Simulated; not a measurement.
## Is BMoPd in the AlB2 type a stable metal?

The plan: relax BMoPd in the AlB2 type, check its phonons, and, if the lattice is stable, compute its Eliashberg function and ρ(T).

Calculated with an electronic-structure code; DFT PBEsol, scalar-relativistic, plane waves, PAW; PAW set soft_1.

The structure was built from a prototype and need not be the compound's stable phase.

**1. The structure**

Symmetry: P-6m2, No. 187, hexagonal system. The conventional cell has a = 3.450 Å, b = 3.450 Å, c = 3.623 Å, α = 90.00°, β = 90.00°, γ = 120.00°. Nearest to Mo lie 6 B at 2.69 Å and 6 Pd at 2.69 Å. Nearest to B lie 3 Pd at 1.99 Å and 6 Mo at 2.69 Å. Pd has 3 B at 1.99 Å and 6 Mo at 2.69 Å nearest. Farther neighbours are not listed.

**2. Relaxation**

The structure is brought to rest under this functional.

Input file input.yaml:

```yaml
crystal:
  lattice:
    - [3.45011, 0.0, 0.0]
    - [-1.72506, 2.98789, 0.0]
    - [0.0, 0.0, 3.62262]
  atoms:
    - { symbol: Mo, position: [0.0, 0.0, 0.0] }
    - { symbol: B, position: [0.33333333, 0.66666667, 0.5] }
    - { symbol: Pd, position: [0.66666667, 0.33333333, 0.5] }
kpoints:
  mp_grid: { grid: [12, 12, 8] }
hamiltonian:
  xc: pbesol
  pseudopotentials: { kind: paw, paw: { folder: soft_1 }, xc_functional: pbe }
scf:
  occupations: { method: gaussian, width: 0.1 }
output:
  forces: true
  stress: true
  eigenvalues: true
relax:
  adjacent_minimum: "off"
  f_tol: 0.005
  max_steps: 80
  cell: { stress_tol: 0.05 }
```

The run is started by

```
> dft run input.yaml --threads 4 --pin off --max-ram 12288MiB --backend cpu --events-out ev --progress --plain --runs-dir out
```

Numbers of over 12 decimals in the logs are rounded to 6 here.

Log:

```text
Engine: dft, x86_64-unknown-linux-gnu
Pseudopotentials: kind: paw
Pseudopotential: Mo, paw, valence charge 14, recommended cutoff 420 eV (normal), soft_1/Mo.paw
Pseudopotential: B, paw, valence charge 3, recommended cutoff 420 eV (normal), soft_1/B.paw
Pseudopotential: Pd, paw, valence charge 18, recommended cutoff 420 eV (normal), soft_1/Pd.paw
Functional definition: PBEsol
  exchange = pbesol_x
  correlation = pbesol_c
Crystal: 3 atoms, lattice volume = 37.344 Å³
Basis set: ecut = 420 eV, 721 PW (Γ), exchange–correlation on 48×48×50 points (8 copies of the dense FFT grid, shifted against one another)
Bands: 22, of which v1, the nominal top of the filled ones, is band 18 counted from 1 (17 counted from 0)
Symmetry: 12 space group operations
Space group: P-6m2 (ITA 187), of the structure as read, at distance tolerance 3.3e-5 Å
k-points: 95 of 1152 (time reversal used)
Non-local potential: Mo, projectors of the file, l = 0: 3, l = 1: 2, l = 2: 2, l = 3: 1
Non-local potential: B, projectors of the file, l = 0: 2, l = 1: 2, l = 2: 1
Non-local potential: Pd, projectors of the file, l = 0: 2, l = 1: 2, l = 2: 2, l = 3: 1
PAW form: soft (Blöchl's): semilocal exchange-correlation on the pseudo side does not see the compensation charge
PAW frozen core: Mo, regenerated for the run's functional, and the local potential with it (the file was generated under x = pbe(κ = 0.804, μ = 0.219515), c = pbe(β = 0.066725))
PAW frozen core: B, regenerated for the run's functional, and the local potential with it (the file was generated under x = pbe(κ = 0.804, μ = 0.219515), c = pbe(β = 0.066725))
PAW frozen core: Pd, regenerated for the run's functional, and the local potential with it (the file was generated under x = pbe(κ = 0.804, μ = 0.219515), c = pbe(β = 0.066725))
PAW one-centre angular grid: Mo, 590 points (default); XC on 64 Gauss nodes
PAW one-centre angular grid: B, 110 points (default); XC on 64 Gauss nodes
PAW one-centre angular grid: Pd, 590 points (default); XC on 64 Gauss nodes
Initial density: superposition of atomic densities (chi_scale 0.1, normalization cell, long waves kept (reshape's long-wave potential 0.00 eV rms))
Initial wavefunctions: pseudopotential atomic-orbital guess
Functional: x = pbesol(κ = 0.804, μ = 0.123457), c = pbesol(β = 0.046)
SCF iter   1: F=—  HF=-11961.462648 eV  |F-HF|=—  |Δ(HF+E_count)|=         —  Δρ=2.41e-1  dr2=2.83e1  ethr=3.10e-3  ⟨swp⟩=5.0  Hψ=7733  notcnv=0
preconditioner: auto → none  [metal: Δε(μ)=0.002 eV  Ē_g=6.819 eV  σ=0.100 eV  W_gap=0.01  n_scr=8 (ndim 8)  ℏωp=26.5 eV  f_vac=0.000  D(μ)=3.51/eV (n_scr^D=52)  sad-step TF]
SCF iter   2: F=—  HF=-11957.916046 eV  |F-HF|=—  |Δ(HF+E_count)|=    3.55e0  Δρ=1.41e-1  dr2=1.03e1  ethr=3.10e-3  ⟨swp⟩=2.0  Hψ=4740  notcnv=0  defer=6
SCF iter   3: F=—  HF=-11955.771176 eV  |F-HF|=—  |Δ(HF+E_count)|=    2.14e0  Δρ=2.39e-2  dr2=3.47e-1  ethr=3.10e-3  ⟨swp⟩=3.2  Hψ=3841  notcnv=0  defer=6
SCF iter   4: F=—  HF=-11955.722784 eV  |F-HF|=—  |Δ(HF+E_count)|=   4.84e-2  Δρ=4.98e-3  dr2=1.60e-2  ethr=9.92e-4  ⟨swp⟩=2.0  Hψ=3229  notcnv=0  defer=12
SCF iter   5: F=—  HF=-11955.721380 eV  |F-HF|=—  |Δ(HF+E_count)|=   1.40e-3  Δρ=1.22e-3  dr2=9.61e-4  ethr=4.58e-5  ⟨swp⟩=2.4  Hψ=2834  notcnv=0  defer=12
SCF iter   6: F=—  HF=-11955.721190 eV  |F-HF|=—  |Δ(HF+E_count)|=   1.90e-4  Δρ=2.16e-4  dr2=2.59e-5  ethr=2.75e-6  ⟨swp⟩=2.4  Hψ=2840  notcnv=0  defer=12
SCF iter   7: F=—  HF=-11955.721179 eV  |F-HF|=—  |Δ(HF+E_count)|=   1.11e-5  Δρ=6.47e-5  dr2=2.57e-6  ethr=7.40e-8  ⟨swp⟩=1.7  Hψ=2696  notcnv=0  defer=12
SCF iter   8: F=-11955.721179 eV  HF=-11955.721179 eV  |F-HF|=3.15e-8  |Δ(HF+E_count)|=   3.46e-7  Δρ=8.39e-6  dr2=3.67e-8  ethr=2.86e-10  ⟨swp⟩=3.7  Hψ=8278  notcnv=0
SCF 1 converged in 8 iterations: F = -11955.721179 eV  dr2 = 3.67e-8
  greatest PAW one-centre occupation: 0.999 electrons in one spin orbital (limit 2), on the Pd atom at site 2 (counted from 0), in its partial waves of l = 0
relax step   1: F+E_penalty+E_count = -11955.72117866 eV  Δ(F+E_penalty+E_count) = +0.000e0 eV  max|allowed force component| = 2.097e-16 eV/Å  Δτ_max = 0.0000 Å  P = +6.757 GPa  Ω = 37.344 Å³  (8 SCF iters, dr2 threshold 1.00e-7 eV, accepted)
Crystal: 3 atoms, lattice volume = 37.642 Å³
Basis set: ecut = 420 eV, 761 PW (Γ), exchange–correlation on 48×48×50 points (8 copies of the dense FFT grid, shifted against one another)
Initial density: handed on by an earlier stage of this run
Initial wavefunctions: those handed on with the density
iter 1 solved again at ethr=6.26e-5 eV; its pass at ethr=3.10e-3 eV (dr2=2.19e-2 eV) is discarded
SCF iter   1: F=—  HF=-11955.844573 eV  |F-HF|=—  |Δ(HF+E_count)|=         —  Δρ=7.16e-3  dr2=2.20e-2  ethr=6.26e-5  ⟨swp⟩=1.1  Hψ=10586  notcnv=0
preconditioner: auto → none  [metal: Δε(μ)=0.020 eV  Ē_g=6.812 eV  σ=0.100 eV  W_gap=0.11  n_scr=8 (ndim 8)  ℏωp=26.4 eV  f_vac=0.000  D(μ)=1.95/eV (n_scr^D=20)]
SCF iter   2: F=—  HF=-11955.839555 eV  |F-HF|=—  |Δ(HF+E_count)|=   5.02e-3  Δρ=2.69e-3  dr2=1.81e-3  ethr=6.26e-5  ⟨swp⟩=2.4  Hψ=2767  notcnv=0
SCF iter   3: F=—  HF=-11955.839183 eV  |F-HF|=—  |Δ(HF+E_count)|=   3.72e-4  Δρ=6.86e-4  dr2=8.93e-5  ethr=5.18e-6  ⟨swp⟩=2.1  Hψ=2854  notcnv=0
SCF iter   4: F=—  HF=-11955.839154 eV  |F-HF|=—  |Δ(HF+E_count)|=   2.96e-5  Δρ=1.49e-4  dr2=3.59e-6  ethr=2.55e-7  ⟨swp⟩=2.1  Hψ=2940  notcnv=0
iter 5 did not close the SCF: its close was put off for the readings that it lacked (scf_convergence_deferred on its scf_iter line)
SCF iter   5: F=-11955.839154 eV  HF=-11955.839154 eV  |F-HF|=3.57e-8  |Δ(HF+E_count)|=   6.24e-8  Δρ=2.26e-5  dr2=9.89e-8  ethr=1.03e-8  ⟨swp⟩=2.7  Hψ=3792  notcnv=0
SCF iter   6: F=-11955.839154 eV  HF=-11955.839154 eV  |F-HF|=3.32e-9  |Δ(HF+E_count)|=   6.79e-9  Δρ=4.15e-6  dr2=5.23e-9  ethr=2.83e-10  ⟨swp⟩=1.9  Hψ=7064  notcnv=0
SCF 2 converged in 6 iterations: F = -11955.839154 eV  dr2 = 5.23e-9
relax step   2: F+E_penalty+E_count = -11955.83915353 eV  Δ(F+E_penalty+E_count) = -1.180e-1 eV  max|allowed force component| = 3.084e-17 eV/Å  Δτ_max = 0.0000 Å  P = +2.572 GPa  Ω = 37.642 Å³  energy of the carried Pulay correction = -1.731e-4 eV  (6 SCF iters, dr2 threshold 3.00e-7 eV, accepted)
Crystal: 3 atoms, lattice volume = 37.296 Å³
Basis set: ecut = 420 eV, 743 PW (Γ), exchange–correlation on 48×48×50 points (8 copies of the dense FFT grid, shifted against one another)
iter 1 solved again at ethr=5.69e-5 eV; its pass at ethr=3.10e-3 eV (dr2=1.99e-2 eV) is discarded
[...]
[... from here on, the SCF cycles and remarks between the steps are left out ...]
relax step   4: F+E_penalty+E_count = -11956.05942673 eV  Δ(F+E_penalty+E_count) = -1.008e-1 eV  max|allowed force component| = 1.480e-16 eV/Å  Δτ_max = 0.0000 Å  P = -0.809 GPa  Ω = 37.274 Å³  energy of the carried Pulay correction = -1.373e-4 eV  (6 SCF iters, dr2 threshold 3.00e-7 eV, accepted)
relax step   5: F+E_penalty+E_count = -11956.10035613 eV  Δ(F+E_penalty+E_count) = -4.093e-2 eV  max|allowed force component| = 1.049e-16 eV/Å  Δτ_max = 0.0000 Å  P = +6.065 GPa  Ω = 36.063 Å³  energy of the carried Pulay correction = +3.510e-4 eV  (6 SCF iters, dr2 threshold 3.00e-7 eV, accepted)
relax step   6: F+E_penalty+E_count = -11956.15199989 eV  Δ(F+E_penalty+E_count) = -5.164e-2 eV  max|allowed force component| = 5.551e-17 eV/Å  Δτ_max = 0.0000 Å  P = -0.646 GPa  Ω = 36.642 Å³  energy of the carried Pulay correction = +3.630e-5 eV  (6 SCF iters, dr2 threshold 3.00e-7 eV, accepted)
relax step   7: F+E_penalty+E_count = -11956.14178683 eV  Δ(F+E_penalty+E_count) = +1.021e-2 eV  max|allowed force component| = 9.560e-17 eV/Å  Δτ_max = 0.0000 Å  P = +0.307 GPa  Ω = 36.350 Å³  energy of the carried Pulay correction = +1.358e-4 eV  (6 SCF iters, dr2 threshold 3.00e-7 eV, rejected (line search))
relax step   8: F+E_penalty+E_count = -11956.15351491 eV  Δ(F+E_penalty+E_count) = -1.515e-3 eV  max|allowed force component| = 1.357e-16 eV/Å  Δτ_max = 0.0000 Å  P = -0.091 GPa  Ω = 36.533 Å³  energy of the carried Pulay correction = +7.924e-5 eV  (7 SCF iters, accepted)
relax step   9: F+E_penalty+E_count = -11956.15372495 eV  Δ(F+E_penalty+E_count) = -2.100e-4 eV  max|allowed force component| = 1.357e-16 eV/Å  Δτ_max = 0.0000 Å  P = -0.009 GPa  Ω = 36.502 Å³  energy of the carried Pulay correction = +8.934e-5 eV  (6 SCF iters, dr2 threshold 3.00e-7 eV, accepted)
relax step  10: F+E_penalty+E_count = -11956.16329307 eV  Δ(F+E_penalty+E_count) = -9.568e-3 eV  max|allowed force component| = 2.375e-16 eV/Å  Δτ_max = 0.0000 Å  P = +0.437 GPa  Ω = 36.502 Å³  stress off target by 6.68e-1 GPa  SCF on the basis re-selected at this cell (its energy is not comparable with the rows above)  (6 SCF iters)
relax step  11: F+E_penalty+E_count = -11956.16360126 eV  Δ(F+E_penalty+E_count) = -3.082e-4 eV  max|allowed force component| = 1.542e-16 eV/Å  Δτ_max = 0.0000 Å  P = -0.017 GPa  Ω = 36.547 Å³  energy of the carried Pulay correction = -2.429e-5 eV  (6 SCF iters, dr2 threshold 3.00e-7 eV, accepted)
iter 1 solved again at ethr=2.61e-8 eV; its pass at ethr=3.10e-3 eV (dr2=9.12e-6 eV) is discarded
SCF iter   1: F=—  HF=-11956.163612 eV  |F-HF|=—  |Δ(HF+E_count)|=         —  Δρ=5.87e-5  dr2=2.73e-8  ethr=2.61e-8  ⟨swp⟩=3.1  Hψ=13673  notcnv=0
preconditioner: auto → none  [metal: Δε(μ)=0.041 eV  Ē_g=6.761 eV  σ=0.100 eV  W_gap=0.22  n_scr=8 (ndim 8)  ℏωp=26.8 eV  f_vac=0.000  D(μ)=2.36/eV (n_scr^D=26)]
SCF iter   2: F=—  HF=-11956.163615 eV  |F-HF|=—  |Δ(HF+E_count)|=   2.99e-6  Δρ=2.93e-5  dr2=6.72e-9  ethr=7.81e-11  ⟨swp⟩=2.1  Hψ=3575  notcnv=0
SCF iter   3: F=—  HF=-11956.163615 eV  |F-HF|=—  |Δ(HF+E_count)|=   5.47e-8  Δρ=9.79e-7  dr2=1.88e-10  ethr=1.92e-11  ⟨swp⟩=1.0  Hψ=2090  notcnv=0
iter 4 did not close the SCF: its close was put off for the readings that it lacked (scf_convergence_deferred on its scf_iter line)
SCF iter   4: F=-11956.163615 eV  HF=-11956.163615 eV  |F-HF|=0.00e0  |Δ(HF+E_count)|=  3.64e-11  Δρ=1.46e-7  dr2=4.12e-12  ethr=1.00e-12  ⟨swp⟩=2.4  Hψ=3218  notcnv=0
iter 5 did not close the SCF: its close was put off for the readings that it lacked (scf_convergence_deferred on its scf_iter line)
SCF iter   5: F=-11956.163615 eV  HF=-11956.163615 eV  |F-HF|=7.28e-12  |Δ(HF+E_count)|=  3.64e-12  Δρ=6.85e-8  dr2=7.01e-13  ethr=1.00e-12  ⟨swp⟩=1.0  Hψ=2090  notcnv=0
iter 6 did not close the SCF: its close was put off for the readings that it lacked (scf_convergence_deferred on its scf_iter line)
SCF iter   6: F=-11956.163615 eV  HF=-11956.163615 eV  |F-HF|=0.00e0  |Δ(HF+E_count)|=  3.64e-12  Δρ=7.72e-9  dr2=1.26e-14  ethr=1.00e-12  ⟨swp⟩=1.0  Hψ=2090  notcnv=0
iter 7 did not close the SCF: its close was put off for the readings that it lacked (scf_convergence_deferred on its scf_iter line)
SCF iter   7: F=-11956.163615 eV  HF=-11956.163615 eV  |F-HF|=1.82e-12  |Δ(HF+E_count)|=    0.00e0  Δρ=1.80e-9  dr2=8.29e-16  ethr=1.00e-12  ⟨swp⟩=1.0  Hψ=2090  notcnv=0
SCF iter   8: F=-11956.163615 eV  HF=-11956.163615 eV  |F-HF|=0.00e0  |Δ(HF+E_count)|=    0.00e0  Δρ=5.23e-10  dr2=8.46e-17  ethr=1.00e-12  ⟨swp⟩=1.8  Hψ=5144  notcnv=0
SCF 12 converged in 8 iterations: F = -11956.163615 eV  dr2 = 8.46e-17
relax step  12: F+E_penalty+E_count = -11956.16361457 eV  Δ(F+E_penalty+E_count) = -1.331e-5 eV  max|allowed force component| = 7.401e-17 eV/Å  Δτ_max = 0.0000 Å  P = -0.017 GPa  Ω = 36.547 Å³  stress off target by 2.72e-2 GPa  SCF on the basis re-selected at this cell (its energy is not comparable with the rows above)  (8 SCF iters)
basis re-selected at this cell: Δ(F+E_penalty+E_count) = -1.331e-5 eV, ΔP = -0.000 GPa vs the last step (what re-selecting the basis moved, of the pressure what is left beyond the Pulay correction that the steps carried, after the strain that the cell walked since its last selection, with what the two solves' SCF thresholds leave and, on support functions, any second-order correction that the steps lacked; it is no m [...]
SCF converged after 8 iterations
Free energy (F): -11956.163615 eV
Harris-Foulkes:  -11956.163615 eV  (|F-HF|=0.00e0)
Internal energy: -11956.151830 eV  (E = F + TS)
E sigma→0 (E₀):  -11956.157723 eV
Entropy (-TS):   -0.011784 eV (-3.928 meV/atom)
Fermi energy:    19.620993 eV
--- Per-component energies (eV) ---
  E_band       = -212.844605
  E_kinetic    = 914.923987
  E_local      = -3026.659543  (includes V_loc(G=0)·N_el)
  E_nonlocal   = 528.998067
  E_hartree    = 1194.864596
  E_xc         = -345.923716
  E_vxc        = -433.134161  (∫ρ·V_xc dr)
  E_paw        = -6972.420774  (= ΣΔE_a)
  E_vpaw       = -586.702422  (= ΣTr[D̂ρ^β])
  E_aug_tail   = 0.000275  (compensation charges beyond the density's cutoff)
  E_ewald      = -4250.461258
  E_core_change = 0.526536  (= ΣΔE_core)
  E_smearing   = -0.011784  (= −TS)
  E_closure    = -0.000000  (closes the sum)
  Σ components = -11956.163615   (vs F -11956.163615, Δ=0.00e0)
--- Forces (eV/Å), atoms counted from 1 ---
  atom   1  Mo    -0.00000000     0.00000000     0.00000000
  atom   2  B     -0.00000000     0.00000000     0.00000000
  atom   3  Pd    -0.00000000    -0.00000000    -0.00000000
  max |Σ_I F_I| component: 1.20e-16 eV/Å
--- Stress (GPa, compression-positive) ---
       -0.012639      -0.000000       0.000000
       -0.000000      -0.012639       0.000000
        0.000000       0.000000      -0.027154
  P = ⅓ Tr σ = -0.0175 GPa (-0.175 kbar)
--- Band table (eV; the first three rows and the last of 95) ---
  k-point 0: bands = [... 14 lower, 17.1679, 17.1679, 17.2110, 20.9907, 20.9907, 23.3229, 23.7297, 25.1575]
  k-point 1: bands = [... 14 lower, 17.5719, 17.5719, 17.7060, 20.7818, 20.7818, 22.4059, 23.7679, 25.1704]
  k-point 2: bands = [... 14 lower, 18.3748, 18.3748, 18.7791, 20.5220, 20.5220, 21.1721, 23.8561, 24.6382]
  k-point 94: bands = [... 14 lower, 16.7369, 18.1218, 18.2991, 18.4781, 21.9431, 22.7875, 22.9020, 23.0258]
--- Relaxed structure (10 steps of the walk, 9 accepted, 2 SCFs on fresh bases) ---
  F+E_penalty+E_count = -11956.16361457 eV   max|allowed force component| = 7.401e-17 eV/Å   (the final SCF, on the basis selected at the relaxed cell)
  cell:  # Å, volume = 36.5470 Å³
    - [3.876448, 3.2434700407122053e-6, 0.0]
    - [-1.938227, 3.357101, 0.0]
    - [0.0, 0.0, 2.808366]
  atoms:
    - { symbol: Mo, position: [0, 0, 0.0] }
    - { symbol: B, position: [0.333333, 0.666667, 0.500000] }
    - { symbol: Pd, position: [0.666667, 0.333333, 0.500000] }
```

Run time: 18 s. Hardware: 4 threads of AMD EPYC 7B13 (Zen 3), shared host; peak memory 0.5 GiB.

Step by step:

| step | energy less that of the first step (eV) | largest force component (eV/Å) | pressure (GPa) | volume (Å³) |
| --- | --- | --- | --- | --- |
| 1 | 0.0000 | 0.0000 | 6.76 | 37.34 |
| 2 | -0.1180 | 0.0000 | 2.57 | 37.64 |
| 3 | -0.2374 | 0.0000 | 2.21 | 37.30 |
| 4 | -0.3382 | 0.0000 | -0.81 | 37.27 |
| 5 | -0.3792 | 0.0000 | 6.07 | 36.06 |
| 6 | -0.4308 | 0.0000 | -0.65 | 36.64 |
| 7 | -0.4206 | 0.0000 | 0.31 | 36.35 |
| 8 | -0.4323 | 0.0000 | -0.09 | 36.53 |
| 9 | -0.4325 | 0.0000 | -0.01 | 36.50 |
| 10* | -0.4421 | 0.0000 | 0.44 | 36.50 |
| 11 | -0.4424 | 0.0000 | -0.02 | 36.55 |
| 12* | -0.4424 | 0.0000 | -0.02 | 36.55 |

Relaxation steps marked * repeat the geometry before them on a plane-wave basis chosen anew for their cell, so energy and pressure can jump there. Relaxation step 7 was tried and not accepted.

The run keeps the 12 symmetry operations that it works with, so distortions that break them were not tested.

| cell as run | before | after | change |
| --- | --- | --- | --- |
| a (Å) | 3.450 | 3.876 | +12.4 % |
| b (Å) | 3.450 | 3.876 | +12.4 % |
| c (Å) | 3.623 | 2.808 | -22.5 % |
| volume (Å³/atom) | 12.45 | 12.18 | -2.1 % |

Final coordinates:

```
Mo B Pd
1.0
     3.87645    0.00000    0.00000
    -1.93823    3.35710    0.00000
     0.00000    0.00000    2.80837
Mo B Pd
1 1 1
Direct
  0.00000 0.00000 0.00000
  0.33333 0.66667 0.50000
  0.66667 0.33333 0.50000
```

This step gave:

```yaml
pressure: -0.01748 GPa
volume_per_atom: 12.18 Å³/atom
metallic_on_mesh: yes
gap_on_the_k_mesh: 0 eV
```

The largest force is now zero by symmetry and the largest stress component 0.027 GPa.

**3. Relaxing tightly for phonons**

No force is left; the cell is relaxed once more with another smearing and tight thresholds.

input.yaml, the sections that differ from step 2:

```yaml
crystal:
  lattice:
    - [3.876448078, 3.2435e-06, 0.0]
    - [-1.9382268479, 3.3571008903, 0.0]
    - [0.0, 0.0, 2.8083658338]
  atoms:
    - { symbol: Mo, position: [0.0, 0.0, 0.0] }
    - { symbol: B, position: [0.3333333333, 0.6666666667, 0.5] }
    - { symbol: Pd, position: [0.6666666667, 0.3333333333, 0.5] }
kpoints:
  mp_grid: { grid: [9, 9, 10] }
scf:
  occupations: { method: methfessel_paxton, width: 0.2 }
relax:
  adjacent_minimum: "off"
  f_tol: 0.001
  max_steps: 60
  cell: { stress_tol: 0.01 }
# hamiltonian, output: as in step 2
```

Log:

```text
[the first part of the log is left out]
  E_paw        = -6972.401355  (= ΣΔE_a)
  E_vpaw       = -586.675322  (= ΣTr[D̂ρ^β])
  E_aug_tail   = 0.000281  (compensation charges beyond the density's cutoff)
  E_ewald      = -4251.476426
  E_core_change = 0.526536  (= ΣΔE_core)
  E_smearing   = 0.001199  (= −TS)
  E_closure    = 0.000000  (closes the sum)
  Σ components = -11956.167755   (vs F -11956.167755, Δ=0.00e0)
[...]
--- Stress (GPa, compression-positive) ---
       -0.000174       0.000000      -0.000000
        0.000000      -0.000174      -0.000000
       -0.000000      -0.000000       0.002267
  P = ⅓ Tr σ = 0.0006 GPa (0.006 kbar)
--- Band table (eV; the first three rows and the last of 72) ---
[...]
--- Relaxed structure (4 steps of the walk, 4 accepted, 1 SCFs on fresh bases) ---
[...]
cell:  # Å, volume = 36.5441 Å³
    - [3.868604, 3.2369061548769658e-6, 2.853526707421901e-19]
    - [-1.934305, 3.350308, -1.426765421415004e-19]
    - [2.0672911772969273e-19, 0, 2.819538]
  atoms:
    - { symbol: Mo, position: [0, 0, 0] }
    - { symbol: B, position: [0.333333, 0.666667, 0.5] }
    - { symbol: Pd, position: [0.666667, 0.333333, 0.5] }
```

The job ended after 5.4 s (4 threads; peak memory 0.47 GiB; 19 s of CPU time).

The steps of the relaxation:

| step | energy less that of the first step (eV) | largest force component (eV/Å) | pressure (GPa) | volume (Å³) |
| --- | --- | --- | --- | --- |
| 1 | 0.0000 | 0.0000 | -0.15 | 36.55 |
| 2 | -0.0005 | 0.0000 | -0.21 | 36.57 |
| 3 | -0.0005 | 0.0000 | 0.20 | 36.52 |
| 4 | -0.0005 | 0.0000 | 0.00 | 36.54 |
| 5 | -0.0005 | 0.0000 | 0.00 | 36.54 |

The log counts 1 steps on a newly chosen plane-wave basis, not all of them marked here; energy and pressure can jump at such steps.

| conventional cell, symmetrised | before | after | change |
| --- | --- | --- | --- |
| a (Å) | 3.876 | 3.869 | -0.2 % |
| b (Å) | 3.876 | 3.869 | -0.2 % |
| c (Å) | 2.808 | 2.820 | +0.4 % |
| volume (Å³/atom) | 12.18 | 12.18 | -0.0 % |

Final coordinates:

```
Mo B Pd
1.0
     3.86860    0.00000    0.00000
    -1.93430    3.35031    0.00000
     0.00000    0.00000    2.81954
Mo B Pd
1 1 1
Direct
  0.00000 0.00000 0.00000
  0.33333 0.66667 0.50000
  0.66667 0.33333 0.50000
```

This step gave:

- pressure: 6.39e-4 GPa

The largest force is now zero by symmetry and the largest stress component 0.0023 GPa, small enough for phonons.

(Part 1 of 2 ends here.)

[Logs are printed without paths, hosts, clocks, repeated set-up lines and the standing remarks that a program may print on its own settings, such as how far it seeks lower states.]

[Hosts, paths, dates, database ids (printed as entryN), source tags and the programs' standing remarks are cut or masked in the printed files.]
